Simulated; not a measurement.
**The 1T-SnS2 monolayer under a gate**

Wanted: Fermi level and gate voltage of the 1T-SnS2 monolayer as it is charged.

Program: an electronic-structure code. Level of theory: plane-wave DFT, PBE-D3(BJ), built-in PAW (set soft_1); PAW set soft_1. Results are calculated unless marked as measured.

### Step 1. Starting point

The cell holds 3 atoms: 2 S and 1 Sn. Cell: a = 3.700 Å, b = 3.700 Å, c = 34.615 Å, α = 90.0°, β = 90.0°, γ = 120.0°. Vacuum lies along c.

### Step 2. Relaxation

The starting cell is a guess, so the in-plane lattice and the atoms are relaxed first, with the slab cut off from its images along the normal.

The input, input.yaml:

```yaml
crystal:
  lattice:
    - [3.7, 0.0, 0.0]
    - [-1.85, 3.204293994, 0.0]
    - [0.0, 0.0, 34.6151668408]
  atoms:
    - { symbol: S, position: [0.6666666667, 0.3333333333, 0.4737807585] }
    - { symbol: Sn, position: [0.0, 0.0, 0.5] }
    - { symbol: S, position: [0.3333333333, 0.6666666667, 0.5262192415] }
  periodic: [true, true, false]
kpoints:
  mp_grid: { grid: [12, 12, 1] }
hamiltonian:
  xc: pbe
  dispersion: d3bj
  pseudopotentials: { kind: paw, paw: { folder: soft_1 } }
scf:
  occupations: { method: fermi_dirac, width: 0.05 }
  convergence: { dr2_threshold: 1.0e-09 }
relax:
  f_tol: 0.004
  max_steps: 90
  cell: {}
output:
  write_potential: true
  write_density: true
  volumetric_format: npy
```

On the command line:

```console
> dft run input.yaml --threads 4 --pin off --max-ram 8192MiB --backend cpu --events-out ev --progress --plain --runs-dir out
```

Numbers of over 12 decimals in the logs are rounded to 6 here.

Log:

```text
Warning: relax.cell: scf.convergence.dr2_threshold = 1e-9 eV is looser than the 2.1490253459e-10 eV advised for a relaxation that steers and ends on the stress (1e-10 eV for each atom of the cell: 3, times the square of relax.cell.stress_2d_tol = 0.05 N/m over 11.8 Å (the atoms' height at the walk's start and 5 Å past either face), 4.232e-2 GPa, over a crystal's default 0.05). What an SCF threshold leaves in a stress goes as its square root, and in the free energy as the threshold itself, and one threshold admits the most on a small cell: [figures from the program's tests cut] Set scf.convergence.dr2_threshold to 2.1490253459e-10 eV or tighter. [rest of the remark cut]
Engine: dft, aarch64-unknown-linux-gnu
Pseudopotentials: kind: paw
Pseudopotential: S, paw, valence charge 6, recommended cutoff 420 eV (normal), soft_1/S.paw
Pseudopotential: Sn, paw, valence charge 14, recommended cutoff 420 eV (normal), soft_1/Sn.paw
Functional definition: PBE
  parameter kappa = 0.804
  parameter beta = 0.066725
  exchange = pbe_x(kappa = kappa, mu = beta*pi^2/3)
  correlation = pbe_c(beta = beta)
Crystal: 3 atoms, lattice volume = 410.394 Å³
Basis set: ecut = 420 eV, 8011 PW (Γ), exchange–correlation on 50×50×480 points (8 copies of the dense FFT grid, shifted against one another)
Bands: 17, of which v1, the nominal top of the filled ones, is band 13 counted from 1 (12 counted from 0)
Symmetry: 12 space group operations
Space group: P-3m1 (ITA 164), of the structure as read, at distance tolerance 7.4e-5 Å
k-points: 19 of 144
Non-local potential: S, projectors of the file, l = 0: 2, l = 1: 2, l = 2: 1
Non-local potential: Sn, projectors of the file, l = 0: 2, l = 1: 2, l = 2: 2, l = 3: 1
PAW form: soft (Blöchl's): semilocal exchange-correlation on the pseudo side does not see the compensation charge
PAW one-centre angular grid: S, 110 points (default); XC on 64 Gauss nodes
PAW one-centre angular grid: Sn, 590 points (default); XC on 64 Gauss nodes
Initial density: superposition of atomic densities (neutral atoms: chi_scale 0, normalization atom)
Initial wavefunctions: pseudopotential atomic-orbital guess
Functional: x = pbe(κ = 0.804, μ = 0.219515), c = pbe(β = 0.066725)
SCF iter   1: F=—  HF=-7827.515967 eV  |F-HF|=—  |Δ(HF+E_count)|=         —  Δρ=2.14e-2  dr2=2.53e0  ethr=3.10e-3  ⟨swp⟩=20.4  Hψ=4170  notcnv=0
preconditioner: auto → Resta (q_TF=auto, 1.723 Å⁻¹)  ε∞=1.3  [insulator: Δε(μ)=2.434 eV  Ē_g=16.823 eV  σ=0.050 eV  W_gap=1.00  n_scr=18 (ndim 8)  ℏωp=9.3 eV  f_vac=0.821  D(μ)=0.00/eV (n_scr^D=0)  ε∞_Penn≈1.3  vacuum switching on, ρ_ref=2.1e-2 e/Å³]
SCF iter   2: F=—  HF=-7826.689527 eV  |F-HF|=—  |Δ(HF+E_count)|=   8.26e-1  Δρ=7.41e-3  dr2=1.11e-1  ethr=3.10e-3  ⟨swp⟩=5.1  Hψ=1135  notcnv=0
SCF iter   3: F=—  HF=-7826.685871 eV  |F-HF|=—  |Δ(HF+E_count)|=   3.66e-3  Δρ=3.11e-3  dr2=2.06e-2  ethr=4.27e-4  ⟨swp⟩=3.6  Hψ=658  notcnv=0
SCF iter   4: F=—  HF=-7826.687658 eV  |F-HF|=—  |Δ(HF+E_count)|=   1.79e-3  Δρ=2.03e-4  dr2=1.36e-4  ethr=7.93e-5  ⟨swp⟩=2.7  Hψ=578  notcnv=0
SCF iter   5: F=—  HF=-7826.687658 eV  |F-HF|=—  |Δ(HF+E_count)|=   1.63e-7  Δρ=7.27e-5  dr2=3.53e-5  ethr=5.23e-7  ⟨swp⟩=4.6  Hψ=986  notcnv=0
SCF iter   6: F=—  HF=-7826.687642 eV  |F-HF|=—  |Δ(HF+E_count)|=   1.57e-5  Δρ=2.68e-5  dr2=1.76e-6  ethr=1.36e-7  ⟨swp⟩=3.6  Hψ=679  notcnv=0
SCF iter   7: F=—  HF=-7826.687668 eV  |F-HF|=—  |Δ(HF+E_count)|=   2.61e-5  Δρ=4.97e-6  dr2=6.47e-8  ethr=6.76e-9  ⟨swp⟩=3.4  Hψ=691  notcnv=0
SCF iter   8: F=—  HF=-7826.687668 eV  |F-HF|=—  |Δ(HF+E_count)|=   8.86e-8  Δρ=7.57e-7  dr2=1.26e-9  ethr=2.49e-10  ⟨swp⟩=3.5  Hψ=759  notcnv=0
SCF iter   9: F=-7826.687668 eV  HF=-7826.687668 eV  |F-HF|=3.54e-10  |Δ(HF+E_count)|=   2.42e-9  Δρ=1.24e-7  dr2=3.97e-11  ethr=3.85e-12  ⟨swp⟩=14.1  Hψ=2972  notcnv=0
SCF 1 converged in 9 iterations: F = -7826.687668 eV  dr2 = 3.97e-11
  greatest PAW one-centre occupation: 0.994 electrons in one spin orbital (limit 2), on the Sn atom at site 1 (counted from 0), in its partial waves of l = 2
relax step   1: F+E_penalty+E_count = -7826.68766837 eV  Δ(F+E_penalty+E_count) = +0.000e0 eV  max|allowed force component| = 6.157e0 eV/Å  Δτ_max = 0.0000 Å  P = +24.780 N/m  Ω = 410.394 Å³  fix = [c, alpha, beta]  reactions: c +0.000 N/m  (9 SCF iters, accepted)
Crystal: 3 atoms, lattice volume = 419.089 Å³
Basis set: ecut = 420 eV, 8251 PW (Γ), exchange–correlation on 50×50×480 points (8 copies of the dense FFT grid, shifted against one another)
Initial density: handed on by an earlier stage of this run
Initial wavefunctions: those handed on with the density
iter 1 solved again at ethr=6.37e-4 eV; its pass at ethr=3.10e-3 eV (dr2=1.66e-1 eV) is discarded
SCF iter   1: F=—  HF=-7828.911716 eV  |F-HF|=—  |Δ(HF+E_count)|=         —  Δρ=4.99e-3  dr2=1.66e-1  ethr=6.37e-4  ⟨swp⟩=2.2  Hψ=3385  notcnv=0
preconditioner: auto → Resta (q_TF=auto, 1.717 Å⁻¹)  ε∞=1.3  [insulator: Δε(μ)=1.909 eV  Ē_g=16.540 eV  σ=0.050 eV  W_gap=1.00  n_scr=18 (ndim 8)  ℏωp=9.2 eV  f_vac=0.818  D(μ)=0.00/eV (n_scr^D=0)  ε∞_Penn≈1.3  vacuum switching on, ρ_ref=2.0e-2 e/Å³]
SCF iter   2: F=—  HF=-7828.873440 eV  |F-HF|=—  |Δ(HF+E_count)|=   3.83e-2  Δρ=2.16e-3  dr2=1.19e-2  ethr=6.37e-4  ⟨swp⟩=4.5  Hψ=742  notcnv=0
SCF iter   3: F=—  HF=-7828.872733 eV  |F-HF|=—  |Δ(HF+E_count)|=   7.07e-4  Δρ=1.19e-3  dr2=2.34e-3  ethr=4.59e-5  ⟨swp⟩=3.0  Hψ=638  notcnv=0
SCF iter   4: F=—  HF=-7828.873016 eV  |F-HF|=—  |Δ(HF+E_count)|=   2.83e-4  Δρ=2.34e-4  dr2=2.23e-4  ethr=9.00e-6  ⟨swp⟩=2.8  Hψ=526  notcnv=0
SCF iter   5: F=—  HF=-7828.872980 eV  |F-HF|=—  |Δ(HF+E_count)|=   3.58e-5  Δρ=6.67e-5  dr2=2.16e-5  ethr=8.57e-7  ⟨swp⟩=3.6  Hψ=701  notcnv=0
SCF iter   6: F=—  HF=-7828.872950 eV  |F-HF|=—  |Δ(HF+E_count)|=   3.03e-5  Δρ=2.12e-5  dr2=2.83e-6  ethr=8.30e-8  ⟨swp⟩=3.9  Hψ=805  notcnv=0
SCF iter   7: F=—  HF=-7828.872970 eV  |F-HF|=—  |Δ(HF+E_count)|=   2.04e-5  Δρ=7.71e-6  dr2=3.73e-7  ethr=1.09e-8  ⟨swp⟩=3.3  Hψ=750  notcnv=0
SCF iter   8: F=—  HF=-7828.872970 eV  |F-HF|=—  |Δ(HF+E_count)|=   1.12e-7  Δρ=1.29e-6  dr2=6.14e-9  ethr=1.43e-9  ⟨swp⟩=3.2  Hψ=565  notcnv=0
SCF iter   9: F=-7828.872970 eV  HF=-7828.872970 eV  |F-HF|=1.44e-10  |Δ(HF+E_count)|=  6.12e-10  Δρ=2.75e-7  dr2=3.38e-10  ethr=3.85e-12  ⟨swp⟩=14.3  Hψ=3068  notcnv=0
SCF 2 converged in 9 iterations: F = -7828.872970 eV  dr2 = 3.38e-10
[...]
SCF iter   7: F=—  HF=-7829.942034 eV  |F-HF|=—  |Δ(HF+E_count)|=   2.28e-5  Δρ=2.06e-6  dr2=1.18e-8  ethr=1.11e-9  ⟨swp⟩=2.7  Hψ=651  notcnv=0
SCF iter   8: F=—  HF=-7829.942034 eV  |F-HF|=—  |Δ(HF+E_count)|=   3.47e-9  Δρ=4.81e-7  dr2=1.12e-9  ethr=3.85e-12  ⟨swp⟩=14.7  Hψ=3053  notcnv=0
SCF iter   9: F=-7829.942034 eV  HF=-7829.942034 eV  |F-HF|=5.28e-11  |Δ(HF+E_count)|=  5.73e-11  Δρ=1.24e-7  dr2=7.04e-11  ethr=3.85e-12  ⟨swp⟩=10.8  Hψ=2244  notcnv=0
SCF 3 converged in 9 iterations: F = -7829.942034 eV  dr2 = 7.04e-11
  greatest PAW one-centre occupation: 0.993 electrons in one spin orbital (limit 2), on the Sn atom at site 1 (counted from 0), in its partial waves of l = 2
relax step   3: F+E_penalty+E_count = -7829.94203391 eV  Δ(F+E_penalty+E_count) = -1.069e0 eV  max|allowed force component| = 1.728e0 eV/Å  Δτ_max = 0.1946 Å  P = +2.323 N/m  Ω = 418.496 Å³  energy of the carried Pulay correction = -1.618e-4 eV  fix = [c, alpha, beta]  reactions: c +0.000 N/m  (9 SCF iters, accepted)
[...]
relax step   4: F+E_penalty+E_count = -7830.24006722 eV  Δ(F+E_penalty+E_count) = -2.980e-1 eV  max|allowed force component| = 1.658e-1 eV/Å  Δτ_max = 0.1977 Å  P = -0.730 N/m  Ω = 406.665 Å³  energy of the carried Pulay correction = +7.554e-5 eV  fix = [c, alpha, beta]  reactions: c -0.000 N/m  (8 SCF iters, accepted)
[...]
relax step   5: F+E_penalty+E_count = -7830.24364345 eV  Δ(F+E_penalty+E_count) = -3.576e-3 eV  max|allowed force component| = 2.622e-2 eV/Å  Δτ_max = 0.0111 Å  P = -0.337 N/m  Ω = 405.200 Å³  energy of the carried Pulay correction = +1.054e-4 eV  fix = [c, alpha, beta]  reactions: c -0.000 N/m  (7 SCF iters, accepted)
[...]
relax step   6: F+E_penalty+E_count = -7830.24440678 eV  Δ(F+E_penalty+E_count) = -7.633e-4 eV  max|allowed force component| = 8.262e-3 eV/Å  Δτ_max = 0.0000 Å  P = -0.050 N/m  Ω = 403.138 Å³  energy of the carried Pulay correction = +1.476e-4 eV  fix = [c, alpha, beta]  reactions: c -0.000 N/m  (6 SCF iters, accepted)
[...]
relax step   7: F+E_penalty+E_count = -7830.24445740 eV  Δ(F+E_penalty+E_count) = -5.062e-5 eV  max|allowed force component| = 1.345e-3 eV/Å  Δτ_max = 0.0018 Å  P = -0.004 N/m  Ω = 402.581 Å³  energy of the carried Pulay correction = +1.591e-4 eV  fix = [c, alpha, beta]  reactions: c -0.000 N/m  (6 SCF iters, accepted)
Initial wavefunctions: pseudopotential atomic-orbital guess (no wavefunctions were taken with the density)
iter 1 solved again at ethr=5.00e-6 eV; its pass at ethr=3.10e-3 eV (dr2=1.30e-3 eV) is discarded
SCF iter   1: F=—  HF=-7830.244341 eV  |F-HF|=—  |Δ(HF+E_count)|=         —  Δρ=6.07e-6  dr2=1.45e-7  ethr=5.00e-6  ⟨swp⟩=4.6  Hψ=4717  notcnv=0
eigensolver tolerance schedule: the retry pair's looser diagonalisation over-reported the residual by 8950.20 of it (diagonalisation noise at an unbounded share of the residual, at the tolerance the schedule requests for it); recorded, not acted on — ethr = c·dr2/N_el stays at c = 1.0e-1
preconditioner: auto → Resta (q_TF=auto, 1.728 Å⁻¹)  ε∞=1.3  [insulator: Δε(μ)=1.574 eV  Ē_g=15.963 eV  σ=0.050 eV  W_gap=1.00  n_scr=18 (ndim 8)  ℏωp=9.4 eV  f_vac=0.800  D(μ)=0.00/eV (n_scr^D=0)  ε∞_Penn≈1.3  vacuum switching on, ρ_ref=1.8e-2 e/Å³]
SCF iter   2: F=—  HF=-7830.244360 eV  |F-HF|=—  |Δ(HF+E_count)|=   1.85e-5  Δρ=4.90e-6  dr2=2.28e-7  ethr=5.59e-10  ⟨swp⟩=6.1  Hψ=1289  notcnv=0
SCF iter   3: F=—  HF=-7830.244360 eV  |F-HF|=—  |Δ(HF+E_count)|=   4.98e-8  Δρ=2.73e-6  dr2=2.98e-8  ethr=5.59e-10  ⟨swp⟩=2.1  Hψ=416  notcnv=0
SCF iter   4: F=—  HF=-7830.244360 eV  |F-HF|=—  |Δ(HF+E_count)|=   1.71e-9  Δρ=8.93e-7  dr2=3.29e-9  ethr=1.15e-10  ⟨swp⟩=3.7  Hψ=725  notcnv=0
SCF iter   5: F=—  HF=-7830.244360 eV  |F-HF|=—  |Δ(HF+E_count)|=  2.90e-10  Δρ=5.00e-7  dr2=1.92e-9  ethr=3.85e-12  ⟨swp⟩=17.9  Hψ=3149  notcnv=0
SCF iter   6: F=-7830.244360 eV  HF=-7830.244360 eV  |F-HF|=6.18e-11  |Δ(HF+E_count)|=  2.06e-10  Δρ=9.69e-8  dr2=5.58e-11  ethr=3.85e-12  ⟨swp⟩=8.9  Hψ=2286  notcnv=0
SCF 8 converged in 6 iterations: F = -7830.244360 eV  dr2 = 5.58e-11
relax step   8: F+E_penalty+E_count = -7830.24435966 eV  Δ(F+E_penalty+E_count) = +9.773e-5 eV  max|allowed force component| = 1.333e-3 eV/Å  Δτ_max = 0.0000 Å  P = -0.008 N/m  Ω = 402.581 Å³  fix = [c, alpha, beta]  reactions: c -0.000 N/m  stress off target by 8.47e-3 N/m on what of the cell is left free  SCF on the basis re-selected at this cell (its energy is not comparable with the rows above)  (6 SCF iters)
basis re-selected at this cell: Δ(F+E_penalty+E_count) = +9.773e-5 eV, ΔP = -0.004 N/m vs the last step (what re-selecting the basis moved, of the pressure what is left beyond the Pulay correction that the steps carried, after the strain that the cell walked since its last selection, with what the two solves' SCF thresholds leave and, on support functions, any second-order correction that the steps lacked; it is no m [...]
WARN: The output density's exchange-correlation potential varies sharply where the density is thin. Do not read a vacuum level from v_tot or v_xc, or from such a field of the output density. On a cell that repeats whose density bears no net charge and no dipole along the vacuum's axis use v_es (v_loc + v_h of the components); under efield.dipole_correction with no amplitude use v_es + v_field, which holds any externa [...]
SCF converged after 6 iterations
Free energy (F): -7830.244360 eV
Harris-Foulkes:  -7830.244360 eV  (|F-HF|=6.18e-11)
Internal energy: -7830.244360 eV  (E = F + TS)
E sigma→0 (E₀):  -7830.244360 eV
Entropy (-TS):   -0.000000 eV (-0.000 meV/atom)
Fermi energy:    -5.949062 eV
--- Per-component energies (eV) ---
  E_band       = -458.800027
  E_kinetic    = 378.580224
  E_local      = -39940.486211  (includes V_loc(G=0)·N_el)
  E_nonlocal   = 214.320160
  E_hartree    = 19739.521234
  E_xc         = -302.100845
  E_vxc        = -243.757557  (∫ρ·V_xc dr)
  E_paw        = -5589.118936  (= ΣΔE_a)
  E_vpaw       = -346.499912  (= ΣTr[D̂ρ^β])
  E_aug_tail   = 0.000294  (compensation charges beyond the density's cutoff)
  E_ewald      = 17669.735365
  E_disp       = -0.695643  (pairwise vdW)
  E_smearing   = -0.000000  (= −TS)
  E_closure    = -0.000000  (closes the sum)
  Σ components = -7830.244360   (vs F -7830.244360, Δ=0.00e0)
--- Forces (eV/Å), atoms counted from 1 ---
  atom   1  S      0.00000000    -0.00000000     0.00133344
  atom   2  Sn     0.00000000     0.00000000     0.00000000
  atom   3  S      0.00000000     0.00000000    -0.00133344
  max |Σ_I F_I| component: 2.17e-19 eV/Å
--- 2D stress c σ (N/m, compression-positive) ---
       -0.008469      -0.000000      -0.000000
        0.000000      -0.008469      -0.000000
       -0.000000      -0.000000      -0.000000
  P = ½ c Tr σ = -0.0085 N/m
--- Band table (eV; the first three rows and the last of 19) ---
  k-point 0: bands = [... 9 lower, -7.2316, -7.2316, -6.8547, -6.8547, -4.3349, -2.9039, -1.3004, -1.3004]
  k-point 1: bands = [... 9 lower, -7.5851, -7.4578, -7.1508, -6.7863, -4.0373, -2.5041, -1.4518, -1.1298]
  k-point 2: bands = [... 9 lower, -7.8769, -7.8329, -7.4973, -6.7693, -3.8158, -2.0694, -1.1061, -0.7267]
  k-point 18: bands = [... 9 lower, -10.2977, -9.8904, -7.4172, -7.4172, -4.1081, -0.6446, -0.6446, 0.7798]
  the weakly bound empty levels are not read free of the cell's end (no_gap_told)
--- Relaxed structure (7 steps of the walk, 7 accepted, 1 SCFs on fresh bases) ---
  F+E_penalty+E_count = -7830.24435966 eV   max|allowed force component| = 1.333e-3 eV/Å   (the final SCF, on the basis selected at the relaxed cell)
  cell:  # Å, volume = 402.5815 Å³
    - [3.664615, 0.0, 0]
    - [-1.832307, 3.173650, 0]
    - [0, 0, 34.6151668408]
  atoms:
    - { symbol: S, position: [0.666667, 0.333333, 0.457122] }
    - { symbol: Sn, position: [0, 0, 0.5] }
    - { symbol: S, position: [0.333333, 0.666667, 0.542878] }
```

The job ended after 18 s (4 threads of Arm Neoverse V1, shared host; peak memory 0.67 GiB).

Relaxation path:

| step | energy less that of the first step (eV) | largest force component (eV/Å) | volume (Å³) |
| --- | --- | --- | --- |
| 1 | 0.0000 | 6.1571 | 410.39 |
| 2 | -2.1853 | 3.7675 | 419.09 |
| 3 | -3.2544 | 1.7282 | 418.50 |
| 4 | -3.5524 | 0.1658 | 406.67 |
| 5 | -3.5560 | 0.0262 | 405.20 |
| 6 | -3.5567 | 0.0083 | 403.14 |
| 7 | -3.5568 | 0.0013 | 402.58 |
| 8* | -3.5567 | 0.0013 | 402.58 |

Relaxation steps marked * repeat the geometry before them on a plane-wave basis chosen anew for their cell, so energy and pressure can jump there.

Forces are held to the 12 operations that the run works with; a distortion that breaks them can't arise in this run.

| cell as run | before | after | change |
| --- | --- | --- | --- |
| a (Å) | 3.700 | 3.665 | -1.0 % |
| b (Å) | 3.700 | 3.665 | -1.0 % |

The atoms that moved most (Å, along periodic axes as changes of fractional coordinates times the final cell, across vacuum about the mean position):

| atom | dx | dy | dz | length |
| --- | --- | --- | --- | --- |
| S1 | 0.000 | 0.000 | -0.577 | 0.577 |
| S3 | 0.000 | 0.000 | 0.577 | 0.577 |

The relaxed structure:

```xyz
3
Lattice="3.6646 0.0000 0.0000 -1.8323 3.1736 0.0000 0.0000 0.0000 34.6152" Properties=species:S:1:pos:R:3
S     1.8323    1.0579   15.8234
Sn    0.0000    0.0000   17.3076
S     0.0000    2.1158   18.7918
```

The lattice constant a goes from 3.700 to 3.665 Å.

(Continued in part 2 of 3.)

[Logs are printed without paths, hosts, clocks, repeated set-up lines and the standing remarks that a program may print on its own settings, such as how far it seeks lower states.]

[Hosts, paths, dates, database ids (printed as entryN), source tags and the programs' standing remarks are cut or masked in the printed files.]

[Maps of the electrostatic potential energy from the program leave out the sawtooth potential of an applied field or a dipole correction, so their vacuum need not be flat; planar profiles and work functions include it.]
